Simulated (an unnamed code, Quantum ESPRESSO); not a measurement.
## ZrTa in the B2 ordering: electron–phonon coupling with Quantum ESPRESSO

Wanted: phonons, linewidths and couplings of ZrTa in the B2 ordering from a second program.

Main program and level: the unnamed code and Quantum ESPRESSO 7.5; DFT PBEsol, scalar-relativistic, plane waves, PAW, in the first sound run; inputs show where later runs differ.

The structure was built from a prototype and need not be the compound's stable phase.

## 1. The starting structure

Symmetry: Pm-3m, No. 221, cubic system. Conventional cell: a = 3.459 Å, b = 3.459 Å, c = 3.459 Å, α = 90.00°, β = 90.00°, γ = 90.00°. Nearest to Ta lie 8 Zr at 3.00 Å. Nearest to Zr lie 8 Ta at 3.00 Å. Farther neighbours are not listed.

## 2. Relaxation

The structure is brought to rest under this functional.

Input file input.yaml:

```yaml
crystal:
  lattice:
    - [3.45876, 0.0, 0.0]
    - [0.0, 3.45876, 0.0]
    - [0.0, 0.0, 3.45876]
  atoms:
    - { symbol: Ta, position: [0.0, 0.0, 0.0] }
    - { symbol: Zr, position: [0.5, 0.5, 0.5] }
kpoints:
  mp_grid: { grid: [8, 8, 8] }
hamiltonian:
  xc: pbesol
scf:
  occupations: { method: gaussian, width: 0.1 }
output:
  forces: true
  stress: true
  eigenvalues: true
relax:
  adjacent_minimum: "off"
  f_tol: 0.005
  max_steps: 80
  cell: { stress_tol: 0.05 }
```

Launch:

```bash
$ dft run input.yaml --threads 4 --pin off --max-ram 8192MiB --backend cpu --events-out ev --progress --plain --runs-dir out
```

Numbers of over 12 decimals in the logs are rounded to 6 here.

The log of the run:

```text
[the first part of the log is left out]
  E_xc         = -377.894195
  E_vxc        = -394.812825  (∫ρ·V_xc dr)
  E_paw        = -11172.685992  (= ΣΔE_a)
  E_vpaw       = -196.718195  (= ΣTr[D̂ρ^β])
  E_aug_tail   = 0.000172  (compensation charges beyond the density's cutoff)
  E_ewald      = -2412.964935
  E_core_change = 0.379367  (= ΣΔE_core)
  E_smearing   = -0.017832  (= −TS)
  E_closure    = 0.000000  (closes the sum)
  Σ components = -13934.760199   (vs F -13934.760199, Δ=0.00e0)
--- Forces (eV/Å), atoms counted from 1 ---
  atom   1  Ta     0.00000000    -0.00000000    -0.00000000
  atom   2  Zr    -0.00000000     0.00000000     0.00000000
  max |Σ_I F_I| component: 1.60e-29 eV/Å
--- Stress (GPa, compression-positive) ---
       -0.008857      -0.000000      -0.000000
       -0.000000      -0.008857      -0.000000
       -0.000000      -0.000000      -0.008857
  P = ⅓ Tr σ = -0.0089 GPa (-0.089 kbar)
--- Band table (eV; the first three rows and the last of 35) ---
  k-point 0: bands = ["-50.6008", "-31.0159", "-17.0810", "-17.0810", "-17.0810", "-8.9909", "-8.9909", "-8.9909", "9.9882", "13.3173", "13.3173", "17.5808", "17.5808", "17.5808", "20.6332", "20.6332", "23.2540"]
  k-point 1: bands = ["-50.6000", "-31.0129", "-17.1007", "-17.0772", "-17.0772", "-9.0502", "-8.9924", "-8.9924", "10.3085", "13.4884", "13.5699", "17.5328", "17.5328", "17.7262", "20.0943", "20.8135", "21.8671"]
  k-point 2: bands = ["-50.5981", "-31.0055", "-17.1478", "-17.0682", "-17.0682", "-9.1904", "-8.9959", "-8.9959", "11.1977", "13.9954", "14.1481", "17.4767", "17.4767", "18.1511", "18.8414", "20.2442", "20.2442"]
  k-point 34: bands = ["-50.5851", "-30.9408", "-17.1965", "-17.1965", "-17.1965", "-9.3025", "-9.3025", "-9.3025", "15.7575", "15.7575", "15.7575", "15.8744", "15.8744", "15.8744", "21.0725", "21.0725", "22.1574"]
--- Relaxed structure (5 steps of the walk, 4 accepted, 1 SCFs on fresh bases) ---
  F+E_penalty+E_count = -13934.76019889 eV   max|allowed force component| = 8.809e-30 eV/Å   (the final SCF, on the basis selected at the relaxed cell)
  cell:  # Å, volume = 39.1794 Å³
    - [3.396403, 0, 0]
    - [0, 3.396403, 0]
    - [0, 0, 3.396403]
  atoms:
    - { symbol: Ta, position: [0, 0, 0] }
    - { symbol: Zr, position: [0.500000, 0.500000, 0.500000] }
```

Run time: 3 s. Hardware: 4 threads of Arm Neoverse V1, shared host; peak memory 0.35 GiB.

Step by step:

| step | energy less that of the first step (eV) | largest force component (eV/Å) | pressure (GPa) | volume (Å³) |
| --- | --- | --- | --- | --- |
| 1 | 0.0000 | 0.0000 | -7.09 | 41.38 |
| 2 | 0.1146 | 0.0000 | 16.05 | 35.62 |
| 3 | -0.0503 | 0.0000 | -0.87 | 39.42 |
| 4 | -0.0510 | 0.0000 | 0.06 | 39.16 |
| 5 | -0.0510 | 0.0000 | 0.00 | 39.18 |
| 6 | -0.0506 | 0.0000 | -0.01 | 39.18 |

The log counts 1 steps on a newly chosen plane-wave basis, not all of them marked here; energy and pressure can jump at such steps. Relaxation step 2 was tried and not accepted.

| conventional cell, symmetrised | before | after | change |
| --- | --- | --- | --- |
| a (Å) | 3.459 | 3.396 | -1.8 % |
| b (Å) | 3.459 | 3.396 | -1.8 % |
| c (Å) | 3.459 | 3.396 | -1.8 % |
| volume (Å³/atom) | 20.69 | 19.59 | -5.3 % |

The relaxed structure:

```xyz
2
Lattice="3.3964 0.0000 0.0000 0.0000 3.3964 0.0000 0.0000 0.0000 3.3964" Properties=species:S:1:pos:R:3 pbc="T T T"
Ta    0.0000    0.0000    0.0000
Zr    1.6982    1.6982    1.6982
```

Numbers from this step:

- pressure: -0.008857 GPa
- volume per atom: 19.59 Å³
- metallic on mesh: yes
- gap on the k-mesh: 0 eV

The largest force is now zero by symmetry and the largest stress component 0.0089 GPa.

## 3. Ground state with pw.x

ph.x needs a tightly converged ground state on the same k mesh; the cell is that of the step before.

This step: DFT PBEsol, scalar-relativistic, plane waves, GBRV ultrasoft pseudopotentials (Quantum ESPRESSO 7.5).

Input file pw.in:

```
&CONTROL
  calculation = 'scf'
  prefix      = 'x'
  outdir      = './tmp'
  pseudo_dir  = './pseudo'
  tprnfor     = .true.
  tstress     = .true.
/
&SYSTEM
  ibrav       = 1
  celldm(1)   = 6.41827105
  nat         = 2
  ntyp        = 2
  ecutwfc     = 45.0
  ecutrho     = 360.0
  occupations = 'smearing'
  smearing    = 'mv'
  degauss     = 0.01469973
  nbnd        = 22
/
&ELECTRONS
  conv_thr    = 1.0d-11
  mixing_beta = 0.5
/
ATOMIC_SPECIES
 Ta    180.9479  Ta.upf
 Zr     91.2240  Zr.upf
ATOMIC_POSITIONS crystal
 Ta     0.000000000   0.000000000   0.000000000
 Zr     0.500000000   0.500000000   0.500000000
K_POINTS automatic
 6 6 6 0 0 0
```

Launch:

```bash
$ OMP_NUM_THREADS=1 mpirun -n 4 pw.x -nk 4 -in pw.in > pw.x.log
```

The log of the run:

```text
Program PWSCF v.7.5

     This program is part of the open-source Quantum ESPRESSO suite
     for quantum simulation of materials; please cite
         "P. Giannozzi et al., J. Phys.:Condens. Matter 21 395502 (2009);
         "P. Giannozzi et al., J. Phys.:Condens. Matter 29 465901 (2017);
         "P. Giannozzi et al., J. Chem. Phys. 152 154105 (2020);
     in publications or presentations arising from this work. More details at

     G-vector sticks info
     --------------------
     sticks:   dense  smooth     PW     G-vecs:    dense   smooth      PW
     Sum        1185     593    185                30551    10827    1935

     Using Slab Decomposition

     bravais-lattice index     =            1
     lattice parameter (alat)  =       6.4183  a.u.
     unit-cell volume          =     264.3956 (a.u.)^3
     number of atoms/cell      =            2
     number of atomic types    =            2
     number of electrons       =        25.00
     number of Kohn-Sham states=           22
     kinetic-energy cutoff     =      45.0000  Ry
     charge density cutoff     =     360.0000  Ry
     scf convergence threshold =      1.0E-11
     mixing beta               =       0.5000
     number of iterations used =            8  plain     mixing
     Exchange-correlation= SLA  PW   PSX  PSC
                           (   1   4  10   8   0   0   0)

     celldm(1)=   6.418271  celldm(2)=   0.000000  celldm(3)=   0.000000
     celldm(4)=   0.000000  celldm(5)=   0.000000  celldm(6)=   0.000000

     crystal axes: (cart. coord. in units of alat)
               a(1) = (   1.000000   0.000000   0.000000 )
               a(2) = (   0.000000   1.000000   0.000000 )
               a(3) = (   0.000000   0.000000   1.000000 )

     reciprocal axes: (cart. coord. in units 2 pi/alat)
               b(1) = (  1.000000  0.000000  0.000000 )
               b(2) = (  0.000000  1.000000  0.000000 )
               b(3) = (  0.000000  0.000000  1.000000 )

     PseudoPot. # 1 for Ta read from file:
     ./pseudo/Ta.upf
     Pseudo is Ultrasoft + core correction, Zval = 13.0
     Using radial grid of  921 points,  7 beta functions with:
                l(1) =   0
                l(2) =   0
                l(3) =   1
                l(4) =   1
                l(5) =   2
                l(6) =   2
                l(7) =   3
     Q(r) pseudized with  6 coefficients,  rinner =    1.300   1.300   1.300
                                                       1.300   1.300   1.300
                                                       1.300

     PseudoPot. # 2 for Zr read from file:
     ./pseudo/Zr.upf
     Pseudo is Ultrasoft + core correction, Zval = 12.0
     Using radial grid of  887 points,  6 beta functions with:
                l(1) =   0
                l(2) =   0
                l(3) =   1
                l(4) =   1
                l(5) =   2
                l(6) =   2
     Q(r) pseudized with  6 coefficients,  rinner =    1.200   1.200   1.200
                                                       1.200   1.200

     atomic species   valence    mass     pseudopotential
     Ta               13.00   180.94790     Ta( 1.00)
     Zr               12.00    91.22400     Zr( 1.00)

     48 Sym. Ops., with inversion, found

   Cartesian axes

     site n.     atom                  positions (alat units)
         1        Ta     tau(   1) = (   0.0000000   0.0000000   0.0000000  )
         2        Zr     tau(   2) = (   0.5000000   0.5000000   0.5000000  )

     number of k points=    20  Marzari-Vanderbilt smearing, width (Ry)=  0.0147
                       cart. coord. in units 2pi/alat
        k(    1) = (   0.0000000   0.0000000   0.0000000), wk =   0.0092593
        k(    2) = (   0.0000000   0.0000000   0.1666667), wk =   0.0555556
        k(    3) = (   0.0000000   0.0000000   0.3333333), wk =   0.0555556
        k(    4) = (   0.0000000   0.0000000  -0.5000000), wk =   0.0277778
        k(    5) = (   0.0000000   0.1666667   0.1666667), wk =   0.1111111
        k(    6) = (   0.0000000   0.1666667   0.3333333), wk =   0.2222222
        k(    7) = (   0.0000000   0.1666667  -0.5000000), wk =   0.1111111
        k(    8) = (   0.0000000   0.3333333   0.3333333), wk =   0.1111111
        k(    9) = (   0.0000000   0.3333333  -0.5000000), wk =   0.1111111
        k(   10) = (   0.0000000  -0.5000000  -0.5000000), wk =   0.0277778
        k(   11) = (   0.1666667   0.1666667   0.1666667), wk =   0.0740741
        k(   12) = (   0.1666667   0.1666667   0.3333333), wk =   0.2222222
        k(   13) = (   0.1666667   0.1666667  -0.5000000), wk =   0.1111111
        k(   14) = (   0.1666667   0.3333333   0.3333333), wk =   0.2222222
        k(   15) = (   0.1666667   0.3333333  -0.5000000), wk =   0.2222222
        k(   16) = (   0.1666667  -0.5000000  -0.5000000), wk =   0.0555556
        k(   17) = (   0.3333333   0.3333333   0.3333333), wk =   0.0740741
        k(   18) = (   0.3333333   0.3333333  -0.5000000), wk =   0.1111111
        k(   19) = (   0.3333333  -0.5000000  -0.5000000), wk =   0.0555556
        k(   20) = (  -0.5000000  -0.5000000  -0.5000000), wk =   0.0092593

     Dense  grid:    30551 G-vectors     FFT dimensions: (  40,  40,  40)

     Smooth grid:    10827 G-vectors     FFT dimensions: (  27,  27,  27)

     Initial potential from superposition of free atoms

     starting charge      24.9970, renormalised to      25.0000

     negative rho (up, down):  1.564E-01 0.000E+00
     Starting wfcs are   26 randomized atomic wfcs

     Self-consistent Calculation

     iteration #  1     ecut=    45.00 Ry     beta= 0.50
     Davidson diagonalization with overlap
     ethr =  1.00E-02,  avg # of iterations =  2.7

     Threshold (ethr) on eigenvalues was too large:
     Diagonalizing with lowered threshold

     Davidson diagonalization with overlap
     ethr =  2.22E-04,  avg # of iterations =  2.0

     negative rho (up, down):  1.589E-01 0.000E+00

     total energy              =    -240.83917487 Ry
     estimated scf accuracy    <       0.05855584 Ry

     iteration #  2     ecut=    45.00 Ry     beta= 0.50
     Davidson diagonalization with overlap
     ethr =  2.34E-04,  avg # of iterations =  2.8

     negative rho (up, down):  1.601E-01 0.000E+00

     total energy              =    -240.84553427 Ry
     estimated scf accuracy    <       0.03593135 Ry

     iteration #  3     ecut=    45.00 Ry     beta= 0.50
     Davidson diagonalization with overlap
     ethr =  1.44E-04,  avg # of iterations =  1.3

     negative rho (up, down):  1.616E-01 0.000E+00

     total energy              =    -240.85354800 Ry
     estimated scf accuracy    <       0.00370588 Ry

     iteration #  4     ecut=    45.00 Ry     beta= 0.50
     Davidson diagonalization with overlap
     ethr =  1.48E-05,  avg # of iterations =  2.1

     negative rho (up, down):  1.626E-01 0.000E+00

     total energy              =    -240.85407552 Ry
     estimated scf accuracy    <       0.00006611 Ry

     iteration #  5     ecut=    45.00 Ry     beta= 0.50
     Davidson diagonalization with overlap
     ethr =  2.64E-07,  avg # of iterations =  2.4

     negative rho (up, down):  1.626E-01 0.000E+00

     total energy              =    -240.85407988 Ry
     estimated scf accuracy    <       0.00000235 Ry

     iteration #  6     ecut=    45.00 Ry     beta= 0.50
     Davidson diagonalization with overlap
     ethr =  9.40E-09,  avg # of iterations =  2.0

     negative rho (up, down):  1.626E-01 0.000E+00

     total energy              =    -240.85408030 Ry
     estimated scf accuracy    <       0.00000005 Ry

     iteration #  7     ecut=    45.00 Ry     beta= 0.50
     Davidson diagonalization with overlap
     ethr =  1.88E-10,  avg # of iterations =  2.2

     negative rho (up, down):  1.626E-01 0.000E+00

     total energy              =    -240.85408031 Ry
     estimated scf accuracy    <          6.5E-09 Ry

     iteration #  8     ecut=    45.00 Ry     beta= 0.50
     Davidson diagonalization with overlap
     ethr =  2.58E-11,  avg # of iterations =  2.0

     negative rho (up, down):  1.626E-01 0.000E+00

     total energy              =    -240.85408031 Ry
     estimated scf accuracy    <          8.8E-11 Ry

     iteration #  9     ecut=    45.00 Ry     beta= 0.50
     Davidson diagonalization with overlap
     ethr =  3.50E-13,  avg # of iterations =  2.8

     negative rho (up, down):  1.626E-01 0.000E+00

     total energy              =    -240.85408031 Ry
     estimated scf accuracy    <          1.1E-11 Ry

     iteration # 10     ecut=    45.00 Ry     beta= 0.50
     Davidson diagonalization with overlap
     ethr =  1.00E-13,  avg # of iterations =  1.4

     negative rho (up, down):  1.626E-01 0.000E+00

     End of self-consistent calculation

          k = 0.0000 0.0000 0.0000 (  1357 PWs)   bands (ev):

   -50.6309 -30.9301 -17.0751 -17.0751 -17.0751  -8.9059  -8.9059  -8.9059
    10.0580  13.3981  13.3981  17.6549  17.6549  17.6549  20.7150  20.7150
    23.3348  23.3348  23.3348  25.0623  25.0623  25.0623

          k = 0.0000 0.0000 0.1667 (  1342 PWs)   bands (ev):

   -50.6296 -30.9249 -17.1081 -17.0686 -17.0686  -9.0064  -8.9082  -8.9082
    10.6193  13.7008  13.8267  17.5801  17.5801  17.9110  19.8066  21.0235
    21.3696  21.3696  22.7722  23.7233  27.6384  27.6384

          k = 0.0000 0.0000 0.3333 (  1346 PWs)   bands (ev):

   -50.6269 -30.9145 -17.1741 -17.0559 -17.0559  -9.2018  -8.9129  -8.9129
    12.0760  14.5147  14.5851  17.5893  17.5893  17.9648  18.6377  19.4507
    19.4507  21.3474  21.4980  22.3013  31.3087  31.3087

          k = 0.0000 0.0000-0.5000 (  1342 PWs)   bands (ev):

   -50.6256 -30.9092 -17.2064 -17.0494 -17.0494  -9.2969  -8.9153  -8.9153
    13.4524  14.2194  15.6896  16.4612  17.8604  17.8604  18.4804  18.4804
    19.4022  20.4860  21.0365  22.5252  30.3000  30.8243

          k = 0.0000 0.1667 0.1667 (  1332 PWs)   bands (ev):

   -50.6283 -30.9192 -17.1137 -17.0960 -17.0628  -9.0242  -8.9753  -8.9074
    11.1153  13.9783  14.2352  17.0114  17.2954  18.6436  19.9241  19.9307
    20.0849  20.7427  23.5266  24.9076  26.8648  28.3567

          k = 0.0000 0.1667 0.3333 (  1350 PWs)   bands (ev):

   -50.6257 -30.9079 -17.1779 -17.0977 -17.0514  -9.1810  -8.9840  -8.9060
    12.3480  14.4139  15.1231  16.7155  16.8677  18.0335  18.8310  19.3116
    20.0343  21.3796  22.8452  23.1752  29.0306  30.9671

          k = 0.0000 0.1667-0.5000 (  1356 PWs)   bands (ev):

   -50.6243 -30.9022 -17.2125 -17.0954 -17.0458  -9.2649  -8.9808  -8.9053
    13.4064  14.1649  15.7979  16.3902  16.9726  17.0981  18.8065  19.0786
    21.1487  21.2592  21.6674  22.5768  29.4571  30.0132

          k = 0.0000 0.3333 0.3333 (  1346 PWs)   bands (ev):

   -50.6231 -30.8946 -17.1915 -17.1741 -17.0423  -9.1551  -9.1075  -8.8920
    12.7726  13.9892  15.9829  16.4618  16.6696  17.0008  18.9879  20.4970
    21.0930  21.7293  23.5356  23.9474  27.7305  29.3920

          k = 0.0000 0.3333-0.5000 (  1342 PWs)   bands (ev):

[...]
21.4595  22.4213  23.1860  23.3826  28.0915  28.8304

          k = 0.0000-0.5000-0.5000 (  1356 PWs)   bands (ev):

[...]
20.9935  22.0931  24.1759  24.1759  27.4878  27.7656

          k = 0.1667 0.1667 0.1667 (  1346 PWs)   bands (ev):

[...]
20.4729  21.6543  21.6543  26.6101  27.3382  27.3382

          k = 0.1667 0.1667 0.3333 (  1357 PWs)   bands (ev):

[...]
20.9906  21.2491  21.7742  25.1163  27.8088  30.3970

          k = 0.1667 0.1667-0.5000 (  1326 PWs)   bands (ev):

[...]
20.8305  21.9275  22.7062  23.2741  28.7353  29.6068

          k = 0.1667 0.3333 0.3333 (  1351 PWs)   bands (ev):

[...]
21.1346  22.0750  22.8134  25.9580  26.6626  29.8378

          k = 0.1667 0.3333-0.5000 (  1342 PWs)   bands (ev):

[...]
21.1051  22.1099  24.3701  24.5710  27.0688  28.7383

          k = 0.1667-0.5000-0.5000 (  1344 PWs)   bands (ev):

[...]
21.2291  22.1336  25.0867  25.0867  26.1682  28.5226

          k = 0.3333 0.3333 0.3333 (  1349 PWs)   bands (ev):

   -50.6193 -30.8748 -17.1686 -17.1642 -17.1642  -9.1335  -9.1335  -9.1161
    14.4490  15.0328  15.6150  15.6150  16.0876  16.0876  20.9299  20.9299
    21.4915  21.4915  24.6228  25.2767  28.0820  28.0820

          k = 0.3333 0.3333-0.5000 (  1358 PWs)   bands (ev):

   -50.6180 -30.8682 -17.2062 -17.1650 -17.1551  -9.2038  -9.1423  -9.1111
    14.4994  14.9436  15.6246  15.8237  16.3386  16.4386  20.8042  20.9994
    21.4086  22.0662  24.9004  26.2246  26.3084  27.7349

          k = 0.3333-0.5000-0.5000 (  1368 PWs)   bands (ev):

   -50.6168 -30.8616 -17.2001 -17.2001 -17.1517  -9.2048  -9.2048  -9.1330
    14.7756  15.2071  15.4935  15.4935  16.7750  16.7750  20.9094  21.0885
    21.8318  22.2163  23.7782  26.9614  26.9614  27.0921

          k =-0.5000-0.5000-0.5000 (  1376 PWs)   bands (ev):

   -50.6155 -30.8552 -17.1901 -17.1901 -17.1901  -9.2164  -9.2164  -9.2164
    15.8416  15.8416  15.8416  15.9426  15.9426  15.9426  21.1262  21.1262
    22.2585  22.2585  22.4642  26.4105  28.7833  28.7835

     the Fermi energy is    16.7508 ev

!    total energy              =    -240.85408031 Ry
     estimated scf accuracy    <          5.8E-12 Ry
     smearing contrib. (-TS)   =      -0.00003953 Ry
     internal energy E=F+TS    =    -240.85404079 Ry

     The total energy is F=E-TS. E is the sum of the following terms:
     one-electron contribution =     -30.89860590 Ry
     hartree contribution      =      27.14060854 Ry
     xc contribution           =     -59.74639196 Ry
     ewald contribution        =    -177.34965147 Ry

     convergence has been achieved in  10 iterations

     negative rho (up, down):  1.626E-01 0.000E+00

     Forces acting on atoms (cartesian axes, Ry/au):

     atom    1 type  1   force =     0.00000000    0.00000000    0.00000000
     atom    2 type  2   force =     0.00000000    0.00000000    0.00000000

     Total force =     0.000000     Total SCF correction =     0.000000

     Computing stress (Cartesian axis) and pressure

     negative rho (up, down):  1.626E-01 0.000E+00
          total   stress  (Ry/bohr**3)                   (kbar)     P=       -5.32
  -0.00003614   0.00000000   0.00000000           -5.32        0.00        0.00
   0.00000000  -0.00003614   0.00000000            0.00       -5.32        0.00
   0.00000000   0.00000000  -0.00003614            0.00        0.00       -5.32

     Writing all to output data dir ./tmp/x.save/ :
     XML data file, charge density, pseudopotentials, collected wavefunctions

   JOB DONE.
```

Numbers from this step:

```yaml
pressure: -0.532 GPa
```

With these potentials, mesh and smearing the cell is at -0.53 GPa.

[end of part 1 of 6]

[Logs are printed without paths, hosts, clocks, repeated set-up lines and the standing remarks that a program may print on its own settings, such as how far it seeks lower states.]

[Hosts, paths, dates, database ids (printed as entryN), source tags and the programs' standing remarks are cut or masked in the printed files.]
